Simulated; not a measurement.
# Charge trapping in a frame of ionic liquid ethylpyridinium triflate with water from 350 K (113 atoms), part 2 of 5

Aim: add and remove one electron in a frame of ionic liquid ethylpyridinium triflate with water from 350 K (113 atoms), with atoms held and relaxed, and read trapping energy and localisation.

Kohn-Sham DFT, PBEsol, PAW (set soft_2), plane waves.

The cell: 32 C, 4 N, 46 H, 15 O, 4 S and 12 F. The network of contacts between molecules at the start is that of the classical potential that made the cell. Only the Γ point is sampled, in a cell whose shortest periodic width is 11 Å. The liquid is relaxed first.

So far. Step 2 (Single point at the start): The r.m.s. force at the start is 1.1 eV/Å.

## 3. Relaxation

With the cell held, the atoms are moved downhill towards a nearby minimum.

The input, input.yaml:

```yaml
crystal:
  lattice:
    - [10.77875, 0.0, 0.0]
    - [0.0, 10.77875, 0.0]
    - [0.0, 0.0, 10.77875]
  atoms:
    [... the 113 atom lines of step 2 ...]
kpoints:
  mp_grid: { grid: [1, 1, 1] }
hamiltonian:
  xc: pbesol
scf:
  occupations: { method: fixed }
output:
  forces: true
relax:
  f_tol: 0.06
  max_steps: 150
```

Run with:

```sh
dft run input.yaml --threads 4 --pin off --max-ram 8192MiB --backend cpu --events-out ev --progress --plain --runs-dir out
```

Numbers of over 12 decimals in the logs are rounded to 6 here.

The log of the run:

```text
[...]
Crystal: 113 atoms, lattice volume = 1252.291 Å³
Basis set: ecut = 420 eV, 24405 PW (Γ), exchange–correlation on 150×150×150 points (8 copies of the dense FFT grid, shifted against one another)
Bands: 309, of which v1, the nominal top of the filled ones, is band 196 counted from 1 (195 counted from 0)
Symmetry: 1 space group operations
[...]
k-points: 1
[...]
SCF iter   1: F=—  HF=-31672.329301 eV  |F-HF|=—  |Δ(HF+E_count)|=         —  Δρ=7.85e-3  dr2=1.10e0  ethr=1.77e-3  ⟨swp⟩=5.0  Hψ=1043  notcnv=0  defer=110
[...]
SCF iter   7: F=-31671.959575 eV  HF=-31671.959576 eV  |F-HF|=1.75e-6  |Δ(HF+E_count)|=   4.09e-5  Δρ=5.23e-5  dr2=3.53e-5  ethr=2.30e-8  ⟨swp⟩=3.0  Hψ=883  notcnv=0
SCF 1 converged in 7 iterations: F = -31671.959575 eV  dr2 = 3.53e-5
[...]
relax step   1: F+E_penalty+E_count = -31671.95957453 eV  Δ(F+E_penalty+E_count) = +0.000e0 eV  max|allowed force component| = 3.717e0 eV/Å  Δτ_max = 0.0000 Å  (7 SCF iters, dr2 threshold 9.00e-5 eV, accepted)
[... from here on, the SCF cycles and remarks between the steps are left out ...]
relax step   2: F+E_penalty+E_count = -31676.20890730 eV  Δ(F+E_penalty+E_count) = -4.249e0 eV  max|allowed force component| = 2.004e0 eV/Å  Δτ_max = 0.1947 Å  (7 SCF iters, dr2 threshold 1.00e-4 eV, accepted)
relax step   3: F+E_penalty+E_count = -31677.37411433 eV  Δ(F+E_penalty+E_count) = -1.165e0 eV  max|allowed force component| = 8.116e-1 eV/Å  Δτ_max = 0.1932 Å  (7 SCF iters, dr2 threshold 1.00e-4 eV, accepted)
relax step   4: F+E_penalty+E_count = -31677.67146640 eV  Δ(F+E_penalty+E_count) = -2.974e-1 eV  max|allowed force component| = 5.633e-1 eV/Å  Δτ_max = 0.1941 Å  (7 SCF iters, dr2 threshold 1.00e-4 eV, accepted)
relax step   5: F+E_penalty+E_count = -31677.84561793 eV  Δ(F+E_penalty+E_count) = -1.742e-1 eV  max|allowed force component| = 3.432e-1 eV/Å  Δτ_max = 0.1913 Å  (7 SCF iters, dr2 threshold 5.20e-5 eV, accepted)
relax step   6: F+E_penalty+E_count = -31677.98302408 eV  Δ(F+E_penalty+E_count) = -1.374e-1 eV  max|allowed force component| = 3.489e-1 eV/Å  Δτ_max = 0.1950 Å  (8 SCF iters, dr2 threshold 4.37e-5 eV, accepted)
relax step   7: F+E_penalty+E_count = -31678.07618599 eV  Δ(F+E_penalty+E_count) = -9.316e-2 eV  max|allowed force component| = 4.517e-1 eV/Å  Δτ_max = 0.1916 Å  (8 SCF iters, dr2 threshold 4.52e-5 eV, accepted)
relax step   8: F+E_penalty+E_count = -31678.16030516 eV  Δ(F+E_penalty+E_count) = -8.412e-2 eV  max|allowed force component| = 4.950e-1 eV/Å  Δτ_max = 0.1274 Å  (6 SCF iters, dr2 threshold 1.00e-4 eV, accepted)
relax step   9: F+E_penalty+E_count = -31678.20909971 eV  Δ(F+E_penalty+E_count) = -4.879e-2 eV  max|allowed force component| = 1.131e0 eV/Å  Δτ_max = 0.1937 Å  (7 SCF iters, dr2 threshold 1.00e-4 eV, accepted)
relax step  10: F+E_penalty+E_count = -31678.30067822 eV  Δ(F+E_penalty+E_count) = -9.158e-2 eV  max|allowed force component| = 3.830e-1 eV/Å  Δτ_max = 0.2000 Å  (6 SCF iters, dr2 threshold 1.00e-4 eV, accepted)
relax step  11: F+E_penalty+E_count = -31678.35518234 eV  Δ(F+E_penalty+E_count) = -5.450e-2 eV  max|allowed force component| = 3.726e-1 eV/Å  Δτ_max = 0.1872 Å  (8 SCF iters, dr2 threshold 1.68e-5 eV, accepted)
relax step  12: F+E_penalty+E_count = -31678.38713176 eV  Δ(F+E_penalty+E_count) = -3.195e-2 eV  max|allowed force component| = 4.816e-1 eV/Å  Δτ_max = 0.1022 Å  (7 SCF iters, dr2 threshold 1.59e-5 eV, accepted)
relax step  13: F+E_penalty+E_count = -31678.40699418 eV  Δ(F+E_penalty+E_count) = -1.986e-2 eV  max|allowed force component| = 7.815e-1 eV/Å  Δτ_max = 0.1305 Å  (6 SCF iters, dr2 threshold 1.00e-4 eV, accepted)
relax step  14: F+E_penalty+E_count = -31678.43691171 eV  Δ(F+E_penalty+E_count) = -2.992e-2 eV  max|allowed force component| = 6.703e-1 eV/Å  Δτ_max = 0.0863 Å  (6 SCF iters, dr2 threshold 1.00e-4 eV, accepted)
relax step  15: F+E_penalty+E_count = -31678.47260830 eV  Δ(F+E_penalty+E_count) = -3.570e-2 eV  max|allowed force component| = 1.966e-1 eV/Å  Δτ_max = 0.1570 Å  (6 SCF iters, dr2 threshold 1.00e-4 eV, accepted)
relax step  16: F+E_penalty+E_count = -31678.48847914 eV  Δ(F+E_penalty+E_count) = -1.587e-2 eV  max|allowed force component| = 3.584e-1 eV/Å  Δτ_max = 0.1711 Å  (10 SCF iters, accepted)
relax step  17: F+E_penalty+E_count = -31678.50462323 eV  Δ(F+E_penalty+E_count) = -1.614e-2 eV  max|allowed force component| = 3.196e-1 eV/Å  Δτ_max = 0.0703 Å  (7 SCF iters, dr2 threshold 1.11e-5 eV, accepted)
relax step  18: F+E_penalty+E_count = -31678.53647790 eV  Δ(F+E_penalty+E_count) = -3.185e-2 eV  max|allowed force component| = 1.912e-1 eV/Å  Δτ_max = 0.1953 Å  (6 SCF iters, dr2 threshold 8.12e-5 eV, accepted)
relax step  19: F+E_penalty+E_count = -31678.55909942 eV  Δ(F+E_penalty+E_count) = -2.262e-2 eV  max|allowed force component| = 2.482e-1 eV/Å  Δτ_max = 0.1982 Å  (7 SCF iters, dr2 threshold 1.31e-5 eV, accepted)
relax step  20: F+E_penalty+E_count = -31678.57824797 eV  Δ(F+E_penalty+E_count) = -1.915e-2 eV  max|allowed force component| = 3.062e-1 eV/Å  Δτ_max = 0.1960 Å  (7 SCF iters, dr2 threshold 2.21e-5 eV, accepted)
relax step  21: F+E_penalty+E_count = -31678.59312687 eV  Δ(F+E_penalty+E_count) = -1.488e-2 eV  max|allowed force component| = 3.019e-1 eV/Å  Δτ_max = 0.1525 Å  (6 SCF iters, dr2 threshold 9.37e-5 eV, accepted)
relax step  22: F+E_penalty+E_count = -31678.60602882 eV  Δ(F+E_penalty+E_count) = -1.290e-2 eV  max|allowed force component| = 2.267e-1 eV/Å  Δτ_max = 0.1496 Å  (6 SCF iters, dr2 threshold 8.86e-5 eV, accepted)
relax step  23: F+E_penalty+E_count = -31678.61730620 eV  Δ(F+E_penalty+E_count) = -1.128e-2 eV  max|allowed force component| = 2.617e-1 eV/Å  Δτ_max = 0.1102 Å  (7 SCF iters, dr2 threshold 2.90e-5 eV, accepted)
relax step  24: F+E_penalty+E_count = -31678.62756345 eV  Δ(F+E_penalty+E_count) = -1.026e-2 eV  max|allowed force component| = 2.383e-1 eV/Å  Δτ_max = 0.1412 Å  (7 SCF iters, dr2 threshold 3.86e-5 eV, accepted)
relax step  25: F+E_penalty+E_count = -31678.63440867 eV  Δ(F+E_penalty+E_count) = -6.845e-3 eV  max|allowed force component| = 3.963e-1 eV/Å  Δτ_max = 0.1946 Å  (7 SCF iters, dr2 threshold 4.71e-5 eV, accepted)
[...]
relax step  28: F+E_penalty+E_count = -31678.64796413 eV  Δ(F+E_penalty+E_count) = -2.189e-3 eV  max|allowed force component| = 1.364e-1 eV/Å  Δτ_max = 0.0741 Å  (10 SCF iters, accepted)
relax step  29: F+E_penalty+E_count = -31678.65186926 eV  Δ(F+E_penalty+E_count) = -3.905e-3 eV  max|allowed force component| = 1.518e-1 eV/Å  Δτ_max = 0.0489 Å  (9 SCF iters, accepted)
[...]
relax step  31: F+E_penalty+E_count = -31678.65552977 eV  Δ(F+E_penalty+E_count) = -4.246e-4 eV  max|allowed force component| = 3.135e-1 eV/Å  Δτ_max = 0.1978 Å  (11 SCF iters, accepted)
[...]
relax step  34: F+E_penalty+E_count = -31678.68838521 eV  Δ(F+E_penalty+E_count) = -1.378e-2 eV  max|allowed force component| = 2.965e-1 eV/Å  Δτ_max = 0.1920 Å  (10 SCF iters, accepted)
[...]
relax step  39: F+E_penalty+E_count = -31678.73443582 eV  Δ(F+E_penalty+E_count) = -8.467e-3 eV  max|allowed force component| = 1.454e-1 eV/Å  Δτ_max = 0.1222 Å  (9 SCF iters, accepted)
relax step  40: F+E_penalty+E_count = -31678.74044132 eV  Δ(F+E_penalty+E_count) = -6.005e-3 eV  max|allowed force component| = 1.733e-1 eV/Å  Δτ_max = 0.0825 Å  (7 SCF iters, dr2 threshold 4.83e-6 eV, accepted)
relax step  41: F+E_penalty+E_count = -31678.74842976 eV  Δ(F+E_penalty+E_count) = -7.988e-3 eV  max|allowed force component| = 1.682e-1 eV/Å  Δτ_max = 0.1024 Å  (6 SCF iters, dr2 threshold 3.00e-5 eV, accepted)
relax step  42: F+E_penalty+E_count = -31678.75644319 eV  Δ(F+E_penalty+E_count) = -8.013e-3 eV  max|allowed force component| = 2.423e-1 eV/Å  Δτ_max = 0.1948 Å  (7 SCF iters, dr2 threshold 2.67e-5 eV, accepted)
relax step  43: F+E_penalty+E_count = -31678.76125422 eV  Δ(F+E_penalty+E_count) = -4.811e-3 eV  max|allowed force component| = 2.502e-1 eV/Å  Δτ_max = 0.1107 Å  (5 SCF iters, dr2 threshold 5.53e-5 eV, accepted)
relax step  44: F+E_penalty+E_count = -31678.76679901 eV  Δ(F+E_penalty+E_count) = -5.545e-3 eV  max|allowed force component| = 2.374e-1 eV/Å  Δτ_max = 0.1168 Å  (5 SCF iters, dr2 threshold 6.26e-5 eV, accepted)
relax step  45: F+E_penalty+E_count = -31678.77191356 eV  Δ(F+E_penalty+E_count) = -5.115e-3 eV  max|allowed force component| = 1.830e-1 eV/Å  Δτ_max = 0.1085 Å  (5 SCF iters, dr2 threshold 5.08e-5 eV, accepted)
relax step  46: F+E_penalty+E_count = -31678.77635874 eV  Δ(F+E_penalty+E_count) = -4.445e-3 eV  max|allowed force component| = 1.107e-1 eV/Å  Δτ_max = 0.1689 Å  (6 SCF iters, dr2 threshold 1.99e-5 eV, accepted)
relax step  47: F+E_penalty+E_count = -31678.77853221 eV  Δ(F+E_penalty+E_count) = -2.173e-3 eV  max|allowed force component| = 5.808e-2 eV/Å  Δτ_max = 0.1147 Å  (7 SCF iters, dr2 threshold 4.48e-6 eV, accepted)
relax step  48: F+E_penalty+E_count = -31678.77853230 eV  Δ(F+E_penalty+E_count) = -8.738e-8 eV  max|allowed force component| = 5.800e-2 eV/Å  Δτ_max = 0.0000 Å  (3 SCF iters, accepted)
SCF converged after 3 iterations
Free energy (F): -31678.778532 eV
[...]
Internal energy: -31678.778532 eV  (E = F + TS)
E sigma→0 (E₀):  -31678.778532 eV
Fermi energy:    -0.190599 eV
[...]
Σ components = -31678.778532   (vs F -31678.778532, Δ=0.00e0)
--- Forces (eV/Å), atoms counted from 1 ---
  atom   1  C      0.00338230    -0.00284983    -0.00091150
  atom   2  C     -0.00063892    -0.00031593     0.00313882
  atom   3  N     -0.00086398    -0.00060256    -0.00565807
  atom   4  C      0.00257586    -0.00310062     0.00367394
[...]
atom 113  H      0.00111553    -0.00836800     0.00255447
  max |Σ_I F_I| component: 4.13e-5 eV/Å
--- Relaxed structure (48 steps of the walk, 48 accepted, 0 SCFs on fresh bases) ---
  F+E_penalty+E_count = -31678.77853230 eV   max|allowed force component| = 5.800e-2 eV/Å
  atoms:
    - { symbol: C, position: [0.865969, 0.046561, 0.815813] }
    - { symbol: C, position: [0.921235, 1.016485, 0.941336] }
    - { symbol: N, position: [0.844226, 0.925554, 0.0094328] }
    - { symbol: C, position: [0.894003, 0.816538, 0.044651] }
[...]
- { symbol: H, position: [0.223600, 0.585861, 0.598837] }
```

The job ended after 6.5 min (4 threads of Arm Neoverse V1, shared host; peak memory 1.4 GiB; 24 min of CPU time).

The relaxation converged after 48 steps, 6.82 eV below its start, with a largest force component of 0.058 eV/Å.

## 4. Single point at the relaxed geometry

The electronic structure is read at the final geometry, in a run of its own.

The input, input.yaml:

```yaml
crystal:
  lattice:
    - [10.77875, 0.0, 0.0]
    - [0.0, 10.77875, 0.0]
    - [0.0, 0.0, 10.77875]
  atoms:
    - { symbol: C, position: [0.86597, 0.04656, 0.81581] }
    - { symbol: C, position: [0.92124, 0.01648, 0.94134] }
    - { symbol: "N", position: [0.84423, 0.92555, 0.00943] }
    - { symbol: C, position: [0.894, 0.81654, 0.04465] }
    - { symbol: C, position: [0.82262, 0.72979, 0.10668] }
    - { symbol: C, position: [0.69882, 0.75584, 0.13137] }
    [... 101 atom lines left out ...]
    - { symbol: O, position: [0.47168, 0.40395, 0.55663] }
    - { symbol: H, position: [0.40205, 0.46518, 0.55618] }
    - { symbol: H, position: [0.4591, 0.35329, 0.63156] }
    - { symbol: O, position: [0.28419, 0.56675, 0.53261] }
    - { symbol: H, position: [0.30885, 0.64688, 0.49569] }
    - { symbol: H, position: [0.2236, 0.58586, 0.59884] }
kpoints:
  mp_grid: { grid: [1, 1, 1] }
hamiltonian:
  xc: pbesol
scf:
  occupations: { method: fixed }
output:
  forces: true
  stress: true
  populations: true
  dos:
    method: { smearing: { sigma: 0.15 } }
    de: 0.1
    projected: { site_lists: { C: [C], F: [F], H: [H], "N": ["N"], O: [O] } }
  eigenvalues: true
  write_density: true
  write_potential: true
  volumetric_format: npy
```

The log of the run:

```text
[...]
Crystal: 113 atoms, lattice volume = 1252.291 Å³
Basis set: ecut = 420 eV, 24405 PW (Γ), exchange–correlation on 150×150×150 points (8 copies of the dense FFT grid, shifted against one another)
Bands: 309, of which v1, the nominal top of the filled ones, is band 196 counted from 1 (195 counted from 0)
Symmetry: 1 space group operations
[...]
k-points: 1
[...]
SCF iter   1: F=—  HF=-31679.056015 eV  |F-HF|=—  |Δ(HF+E_count)|=         —  Δρ=7.11e-3  dr2=8.58e-1  ethr=1.77e-3  ⟨swp⟩=5.0  Hψ=1153  notcnv=0  defer=111
[...]
SCF iter  10: F=-31678.778537 eV  HF=-31678.778537 eV  |F-HF|=1.22e-8  |Δ(HF+E_count)|=   3.69e-7  Δρ=2.68e-6  dr2=8.47e-8  ethr=2.55e-11  ⟨swp⟩=23.0  Hψ=3005  notcnv=0
SCF 1 converged in 10 iterations: F = -31678.778537 eV  dr2 = 8.47e-8
[...]
WARN: The input density's exchange-correlation potential varies sharply where the density is thin. Do not read a vacuum level from v_tot or v_xc, or from such a field of the output density. On a cell that repeats whose density bears no net charge and no dipole along the vacuum's axis use v_es (v_loc + v_h of the components); [...]
SCF converged after 10 iterations
Free energy (F): -31678.778537 eV
[...]
Internal energy: -31678.778537 eV  (E = F + TS)
E sigma→0 (E₀):  -31678.778537 eV
Fermi energy:    -0.190684 eV
[...]
--- Forces (eV/Å), atoms counted from 1 ---
  atom   1  C      0.00315899    -0.00216135     0.00196315
  atom   2  C     -0.00208267     0.00040114     0.00019401
  atom   3  N     -0.00575109     0.00238164    -0.00482290
  atom   4  C      0.00505897    -0.00542760     0.00363772
  atom   5  C      0.00433420     0.00683863     0.01318090
  atom   6  C     -0.00566876    -0.00792358    -0.02964514
  atom   7  C      0.00155520     0.00090021     0.00345029
  atom   8  C      0.00330850     0.00579637     0.01379453
  atom   9  H     -0.00015345     0.00126596    -0.00076675
  atom  10  H     -0.00111846    -0.00188281    -0.00245673
  atom  11  H     -0.00017862     0.00040625    -0.00090915
  atom  12  H     -0.00041229     0.00110985     0.00104331
  atom  13  H      0.00054727    -0.00062829     0.00145144
  atom  14  H     -0.00532664    -0.00072516    -0.00266445
[...]
atom 112  H      0.01082284     0.03507657    -0.02069410
  atom 113  H      0.00119828    -0.00840606     0.00242730
  max |Σ_I F_I| component: 1.23e-4 eV/Å
--- Stress (GPa, compression-positive) ---
        0.402512      -0.100396       0.013212
       -0.100395       0.449849       0.049258
        0.013210       0.049259       0.339936
  P = ⅓ Tr σ = 0.3974 GPa (3.974 kbar)
--- Band table (eV) ---
[...]
--- Löwdin populations: 113 sites ---
  site symbol       q [e]
     0      C      4.4744
     1      C      4.1765
     2      N      4.8909
[...]
112      H      0.6156
  spilling = 0.014548 (of n_electrons = 392.000000)
```

It took 21 s on 4 threads; peak memory 1.4 GiB.

The program notes that the exchange-correlation potential is rough where the density is thin.

The run gave:

```
free energy                                      : -31678.7785 eV
free energy per atom                             : -280.3432 eV/atom
SCF cycles                                       : 10
pressure                                         : 0.3974 GPa
r.m.s. force component                           : 0.00997 eV/Å
longest force                                    : 0.06236 eV/Å
Fermi energy                                     : -0.1907 eV
gap (highest filled to lowest empty level) : 2.949 eV
spilling of the projection                       : 0.01455
```

Löwdin charges by element and coordination (they lack the spilled electrons, 0.050 e an atom on average):

```
element  coordination  atoms  mean charge (e)  spread   least    most
      C           all     32          -0.0326   0.292  -0.480   0.643
      C             3     20          -0.0494  0.0577  -0.116  0.0285
      C             4     12          -0.0045   0.470  -0.480   0.643
      F           all     12           -0.216  0.0061  -0.226  -0.207
      H           all     46            0.243  0.0559   0.177   0.393
      N           all      4            0.110   0.003   0.106   0.114
      O           all     15           -0.760  0.0196  -0.779  -0.704
      O             1     12           -0.769  0.0058  -0.779  -0.760
      O             2      3           -0.727  0.0198  -0.752  -0.704
      S           all      4             2.28  0.0041    2.27    2.28
```

States in the cell by windows of 1 eV, zero at the Fermi level; the larger projections on atomic orbitals stand beside the total:

```
from (eV)  to (eV)  total   C p   O p   F p  H s
      -10       -9   16.1   4.7   0.5   3.0  1.8
       -9       -8   15.9   2.8   0.1  11.2  0.1
       -8       -7   18.7   7.0   3.1   1.1  2.7
       -7       -6   19.6   8.1   3.3   0.4  3.2
       -6       -5   46.3  12.6   7.4  13.0  5.2
       -5       -4   39.9   7.0   6.1  20.2  2.5
       -4       -3   37.8  17.4   2.6   9.9  6.2
       -3       -2   30.6   9.3  13.9   0.3  4.8
       -2       -1   38.4  12.5  20.4   1.2  1.1
       -1        0   17.7   1.7  14.5   0.7  0.1
        0        1    1.1   0.0   1.0   0.0  0.0
        1        2    0.0   0.0   0.0   0.0  0.0
        2        3    2.3   1.7   0.0   0.0  0.0
        3        4   10.9   9.1   0.0   0.0  0.1
        4        5    2.8   2.6   0.0   0.0  0.0
```

With fixed occupations the program's Fermi level is the highest filled level; weight inside the gap is the broadening of levels at its edges.

Between -26 and -10 eV lie 102 more states.

Not all projections were asked for or kept, so they needn't add up to the total.

The levels nearest the highest filled one (over half full), pooled over k-points and spins:

```
level less the highest filled one (eV)  occupation
                                -0.575           2
                                -0.264           2
                                -0.217           2
                                -0.191           2
                               -0.0766           2
                                     0           2
                                  2.95           0
                                  3.11           0
                                  3.17           0
                                  3.35           0
                                  3.72           0
                                  3.95           0
```

Valence density in the ab plane at fractional z = 0.001, with atoms of N and H and O and C and F within 0.2 Å of it. It is the smooth field of the valence electrons, not physical close to the nuclei.

Values in units of 1e0 e/Å³, 13 rows by 16 columns, each cell a mean:
```
0.1 0.0 0.0 0.0 0.0 0.1 0.4 0.3 0.0 0.1 0.5 1.4 1.6 2.8 1.6 0.4
0.1 0.0 0.0 0.0 0.0 0.0 0.1 0.1 0.0 0.1 0.3 0.5 0.7 2.0 1.4 0.4
0.4 0.1 0.0 0.0 0.0 0.0 0.0 0.0 0.0 0.0 0.1 0.1 0.1 0.6 1.0 1.1
0.1 0.0 0.0 0.0 0.0 0.1 0.2 0.1 0.0 0.0 0.0 0.1 0.1 0.2 0.2 0.2
0.0 0.0 0.0 0.0 0.0 0.1 0.2 0.1 0.0 0.0 0.0 0.0 0.0 0.1 0.0 0.0
0.0 0.0 0.0 0.1 0.2 0.3 0.2 0.1 0.0 0.0 0.0 0.0 0.0 0.1 0.2 0.0
0.0 0.0 0.0 0.1 0.5 1.9 1.0 0.2 0.0 0.0 0.1 0.5 0.6 0.6 0.5 0.1
0.5 0.4 0.1 0.0 0.2 1.1 1.0 1.0 0.4 0.0 0.1 0.8 1.3 1.6 1.0 0.3
3.3 4.4 0.5 0.0 0.0 0.1 0.4 1.1 0.5 0.0 0.0 0.1 0.4 0.7 0.5 0.6
1.1 1.5 0.2 0.0 0.0 0.0 0.1 0.1 0.1 0.0 0.0 0.0 0.1 0.1 0.1 0.2
0.0 0.0 0.0 0.0 0.4 2.1 0.6 0.0 0.1 0.1 0.1 0.0 0.0 0.0 0.1 0.1
0.1 0.0 0.0 0.0 1.3 7.7 1.8 0.1 0.0 0.1 0.1 0.2 0.0 0.1 0.8 0.7
0.2 0.0 0.0 0.0 0.1 0.5 0.3 0.1 0.0 0.0 0.5 1.4 0.4 0.4 0.9 0.7
```
Columns run along a (10.8 Å), rows up along b (10.8 Å). Atoms in or near the plane, at fractional coordinates: N at (0.84, 0.93), H at (0.93, 0.10), H at (0.99, 0.80), H at (0.69, 0.04), O at (0.06, 0.32), C at (0.84, 0.41), F at (0.34, 0.12).

Electrostatic potential energy in the ab plane at fractional z = 0.001, with atoms of N and H and O and C and F within 0.2 Å of it. With pseudopotentials it is smooth inside the atoms' cores, unlike the true potential.

Ten even steps from '0' (-40 eV) to '9' (7 eV), each cell a mean:
```
999999999999999999985004312678
999999999999999999985113000589
999999999999999999988777311688
899999999999999999998988863367
289999999999999999999999862152
799999999999999999999999987777
999999999998999999999999999999
999999999998999999999999999999
999999999999999999999999999999
999999999999999999999999999999
999999998888999999999999999999
999999998646899999999999888999
999999998401688999999867546889
999999998623667899999754001688
766899999887534789999975001677
300399999998755689999987546777
400399999999988899999999888888
866899999999999999999999999999
999999999999999999999999999999
999999999657999999999999999999
999999996001799999999999999668
999999997102899999998899998217
999999999767999999982279988658
999999999999999999984367877568
```
Columns run along a (10.8 Å; values clipped at the 3rd and 97th percentile), rows up along b (10.8 Å). Atoms in or near the plane, at fractional coordinates: N at (0.84, 0.93), H at (0.93, 0.10), H at (0.99, 0.80), H at (0.69, 0.04), O at (0.06, 0.32), C at (0.84, 0.41), F at (0.34, 0.12).

Between filled and empty levels lie 2.95 eV (at Γ alone); a semilocal functional tends to put such gaps too low. In a disordered cell it changes from sample to sample and from frame to frame. Mean Löwdin charges: C -0.03, F -0.22, H +0.24, N +0.11, O -0.76, S +2.28 e (they miss 1.5 % of the electrons, so they add up to more than the cell's charge). The largest share in the top eV of filled states is O p (84 % of the projected weight), and in the lowest eV of empty states C p (82 % of the projected weight).

[end of part 2 of 5]

[Logs are printed without paths, hosts, clocks, repeated set-up lines and the standing remarks that a program may print on its own settings, such as how far it seeks lower states.]

[Hosts, paths, dates, database ids (printed as entryN), source tags and the programs' standing remarks are cut or masked in the printed files.]
